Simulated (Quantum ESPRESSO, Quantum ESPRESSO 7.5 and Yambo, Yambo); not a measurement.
**A GW chain in Yambo: Te2W (2H monolayer)**

How does a plane-wave GW calculation on Te2W (2H monolayer) run from the first input to the gap?

Calculated with Quantum ESPRESSO 7.5 and Yambo 5.3.0; PBE and many-body steps on it, plane waves.

Most raw output is cut from this account.

## (1) The structure

The cell holds 3 atoms: 1 W and 2 Te. Cell: a = 3.563 Å, b = 3.563 Å, c = 17.000 Å, α = 90.0°, β = 90.0°, γ = 120.0°. Vacuum lies along c.

The structure was relaxed with PBE. The runs that relaxed it are not among those shown. Spin-orbit coupling is left out unless a step names it.

## (2) Ground state

This step: Quantum ESPRESSO 7.5; DFT, PBE, plane waves, norm-conserving pseudopotentials.

The ground-state density comes first.

File pw.in:

```
&control
  calculation = 'scf'
  prefix = 'x'
  outdir = 'o'
  pseudo_dir = 'pseudo'
/
&system
  ibrav = 0
  nat = 3
  ntyp = 2
  ecutwfc = 88.0
  nbnd = 36
  force_symmorphic = .true.
/
&electrons
  conv_thr = 1e-10
  electron_maxstep = 80
  mixing_beta = 0.5
/
ATOMIC_SPECIES
  W 183.84 W.upf
  Te 127.6 Te.upf
CELL_PARAMETERS angstrom
  3.5629589820 0.0000000000 0.0000000000
  -1.7814794910 3.0856129910 0.0000000000
  0.0000000000 0.0000000000 17.0000000000
ATOMIC_POSITIONS crystal
  W 0.3333333333 0.6666666667 0.5000000000
  Te 0.6666666667 0.3333333333 0.6068404157
  Te 0.6666666667 0.3333333333 0.3931595843
K_POINTS automatic
  12 12 1 0 0 0
```

Started as:

```sh
> OMP_NUM_THREADS=1 mpirun -n 8 pw.x -nk 8 -in pw.in > pw.out
```

It took 55 s on 8 MPI ranks of Arm Neoverse V1, shared host; peak memory 1.6 GiB; 7.3 min of CPU time.

This step gave:

* total energy: -17329.6780 eV
* gap: 1.053 eV
* k of the valence top: 0.3333, 0.3333, 0
* k of the conduction bottom: 0.3333, 0.3333, 0
* least direct gap: 1.053 eV

The gap is direct, at (0.333, 0.333, 0.000).

## (3) Bands along the symmetry lines

The cheap functional maps the bands first; the places of the edges decide which points the dearer methods must see.

File pw.in:

```
&control
  calculation = 'bands'
  prefix = 'x'
  outdir = 'o'
  pseudo_dir = 'pseudo'
/
&system
  ibrav = 0
  nat = 3
  ntyp = 2
  ecutwfc = 88.0
  nbnd = 37
  force_symmorphic = .true.
/
&electrons
  conv_thr = 1e-9
  electron_maxstep = 80
  diago_full_acc = .true.
  diago_thr_init = 5e-6
/
ATOMIC_SPECIES
  W 183.84 W.upf
  Te 127.6 Te.upf
CELL_PARAMETERS angstrom
  3.5629589820 0.0000000000 0.0000000000
  -1.7814794910 3.0856129910 0.0000000000
  0.0000000000 0.0000000000 17.0000000000
ATOMIC_POSITIONS crystal
  W 0.3333333333 0.6666666667 0.5000000000
  Te 0.6666666667 0.3333333333 0.6068404157
  Te 0.6666666667 0.3333333333 0.3931595843
K_POINTS crystal
  25
  0.00000000 0.00000000 0.00000000 1
  0.06250000 0.00000000 0.00000000 1
  0.12500000 0.00000000 0.00000000 1
  0.18750000 0.00000000 0.00000000 1
  0.25000000 0.00000000 0.00000000 1
  0.31250000 0.00000000 0.00000000 1
  0.37500000 0.00000000 0.00000000 1
  0.43750000 0.00000000 0.00000000 1
  0.50000000 0.00000000 0.00000000 1
  0.47916667 0.04166667 0.00000000 1
  0.45833333 0.08333333 0.00000000 1
  0.43750000 0.12500000 0.00000000 1
  0.41666666 0.16666666 0.00000000 1
  0.39583333 0.20833333 0.00000000 1
  0.37500000 0.25000000 0.00000000 1
  0.35416666 0.29166666 0.00000000 1
  0.33333333 0.33333333 0.00000000 1
  0.29166666 0.29166666 0.00000000 1
  0.25000000 0.25000000 0.00000000 1
  0.20833333 0.20833333 0.00000000 1
  0.16666666 0.16666666 0.00000000 1
  0.12500000 0.12500000 0.00000000 1
  0.08333333 0.08333333 0.00000000 1
  0.04166667 0.04166667 0.00000000 1
  0.00000000 0.00000000 0.00000000 1
```

The job ended after 16 s (8 MPI ranks; peak memory 1.3 GiB; 2.1 min of CPU time).

This step gave:

| Item | Value |
| --- | --- |
| gap | 1.053 eV |
| k of the valence top | 0.3333, 0.3333, 0 |
| k of the conduction bottom | 0.3333, 0.3333, 0 |
| least direct gap | 1.053 eV |

The gap is 1.053 eV, as in the run before at this level.

The electronic bands at the labelled points (eV, zero at the top of the highest filled band):

```tsv
point	band 28	band 29	band 30	band 31	band 32	band 33	band 34	band 35
Γ	-1.81	-0.91	-0.91	-0.51	3.01	3.01	3.27	3.27
halfway	-1.80	-1.41	-1.18	-0.89	1.57	2.18	2.37	3.63
M	-2.44	-1.81	-0.97	-0.56	1.70	2.02	2.88	3.39
halfway	-2.87	-2.46	-1.80	-0.31	1.55	2.25	2.61	3.54
K	-3.20	-3.17	-1.90	0.00	1.05	2.07	2.79	4.20
halfway	-2.64	-1.71	-1.08	-0.63	1.34	1.94	2.13	3.65
Γ	-1.81	-0.91	-0.91	-0.51	3.01	3.01	3.27	3.27
```

## (4) Empty states on the mesh, 6×6×1 mesh, 118 bands

The sums over transitions need many empty states on a uniform mesh; this step solves for them.

File pw.in:

```
&control
  calculation = 'nscf'
  prefix = 'x'
  outdir = 'o'
  pseudo_dir = 'pseudo'
/
&system
  ibrav = 0
  nat = 3
  ntyp = 2
  ecutwfc = 88.0
  nbnd = 118
  force_symmorphic = .true.
/
&electrons
  conv_thr = 1e-9
  electron_maxstep = 80
  diago_full_acc = .true.
  diago_thr_init = 5e-6
/
ATOMIC_SPECIES
  W 183.84 W.upf
  Te 127.6 Te.upf
CELL_PARAMETERS angstrom
  3.5629589820 0.0000000000 0.0000000000
  -1.7814794910 3.0856129910 0.0000000000
  0.0000000000 0.0000000000 17.0000000000
ATOMIC_POSITIONS crystal
  W 0.3333333333 0.6666666667 0.5000000000
  Te 0.6666666667 0.3333333333 0.6068404157
  Te 0.6666666667 0.3333333333 0.3931595843
K_POINTS automatic
  6 6 1 0 0 0
```

Started as:

```sh
> OMP_NUM_THREADS=1 mpirun -n 8 pw.x -nk 4 -in pw.in > pw.out
```

Elapsed: 34 s, on 8 MPI ranks; peak memory 1.2 GiB; 4.5 min of CPU time.

Numbers from this step:

| Property | Result |
| --- | --- |
| gap | 1.053 eV |
| k of the valence top | 0.3333, 0.3333, 0 |
| k of the conduction bottom | 0.3333, 0.3333, 0 |
| least direct gap | 1.053 eV |
| k points computed | 7 |
| lowest point of the top converged band, above the valence top | 31.82 eV |

On this mesh the gap is 1.053 eV.

## (5) Conversion and set-up

This step: Yambo 5.3.0; conversion and set-up on PBE, plane waves, norm-conserving pseudopotentials.

The states are converted to the many-body program's format and the q mesh is built.

Started as:

```sh
> (cd o/x.save; p2y > p2y.log; mv SAVE ../..); yambo > setup.log
```

## (6) Screening and self-energy, 6×6×1 mesh, 118 bands, screening to 108.8 eV

G0W0 replaces the xc potential by the self-energy, built once from these orbitals. Only a window of levels is corrected, while the sums run over the empty bands that the input names.

This step: G0W0 on PBE, plane waves, norm-conserving pseudopotentials.

File gw1.in:

```
HF_and_locXC
gw0
dyson
ppa
em1d
rim_cut
rim_w
RandQpts= 3000000
RandGvec= 100 RL
CUTGeo= "slab z"
RandGvecW= 9 RL
EXXRLvcs= 88 Ry
VXCRLvcs= 352 Ry
Chimod= "HARTREE"
% BndsRnXp
 1 | 118 |
%
NGsBlkXp= 8 Ry
% LongDrXp
 1 | 1 | 0 |
%
% GbndRnge
 1 | 118 |
%
DysSolver= "n"
ExtendOut
PPAPntXp= 27.21138 eV
% QPkrange
 7 | 7 | 30 | 33 |
 1 | 1 | 30 | 33 |
%
```

Started as:

```sh
> OMP_NUM_THREADS=2 mpirun -n 4 yambo -F gw1.in -J gw1 -C gw1 > gw1.log
```

Numbers from this step:

| Property | Result |
| --- | --- |
| G0W0 gap on the points computed | 1.762 eV |
| starting gap on the mesh | 1.053 eV |
| k of the valence top | 0.3333, 0.3333, 0 |
| k of the conduction bottom | 0.3333, 0.3333, 0 |
| least direct G0W0 gap on the computed points | 1.762 eV |
| Z at the valence top | 0.7327 |
| Z at the conduction bottom | 0.7273 |

The gap on the mesh goes from 1.05 eV to 1.76 eV, a correction of +0.71 eV.

Limits: finite bands, cutoff and mesh; no spin-orbit coupling. v1 is the top filled band, c1 the lowest empty one. Levels before and after the correction, in eV, zero at the valence-band top of each column:

```tsv
	conduction bottom	valence top
Kohn-Sham	1.05	0.00
G0W0	1.76	0.00
```

```tsv
	level	energy (eV)
Kohn-Sham	(0.333 0.333 0) v2	-1.895
Kohn-Sham	(0.333 0.333 0) v1	0.000
Kohn-Sham	(0.333 0.333 0) c1	1.053
Kohn-Sham	(0.333 0.333 0) c2	2.066
G0W0	(0.333 0.333 0) v2	-2.303
G0W0	(0.333 0.333 0) v1	0.000
G0W0	(0.333 0.333 0) c1	1.762
G0W0	(0.333 0.333 0) c2	2.680
```

## (7) Where the time went

Times are wall times on the hardware named with each run, good to a factor of about two.

```tsv
step	time	memory (GiB)
ground state	55 s	1.6
bands along the symmetry lines	16 s	1.3
empty states on the mesh	34 s	1.2
```

## (8) What came out

```
PBE gap              : 1.05 eV, direct
G0W0 gap on the mesh : 1.76 eV
GW settings          : 6×6×1 mesh, 118 bands, screening to 108.8 eV, Godby-Needs plasmon pole
known limits         : not at the basis limit; no spin-orbit coupling
```

What this shows: G0W0 moves the gap on the mesh from 1.05 eV to 1.76 eV (+0.71 eV), with Z of 0.73 and 0.73 at the edges. Only 2 of the mesh's irreducible points were corrected, so a valley elsewhere could overtake. The dearest step here is «screening and self-energy». Bands and cutoff are finite, so the gap is not at the basis limit. The miss can reach some tenths of an eV and take either sign; the mesh is an error of its own. In the G0W0 run levels were corrected at 2 k points alone, so a gap called «on the mesh» is the least over those, and an edge elsewhere would be missed. The many-body steps are scalar-relativistic: spin-orbit coupling is not in them.

[Paths, hosts, dates, memory and timing lines, banners, echoed tables and standing remarks are left out of the program output.]

[Logs are printed without paths, hosts, clocks, repeated set-up lines and the standing remarks that a program may print on its own settings, such as how far it seeks lower states.]

[Runs of the session that timed out or met a known fault of the program may be left out.]

[Hosts, paths, dates, database ids (printed as entryN), source tags and the programs' standing remarks are cut or masked in the printed files.]
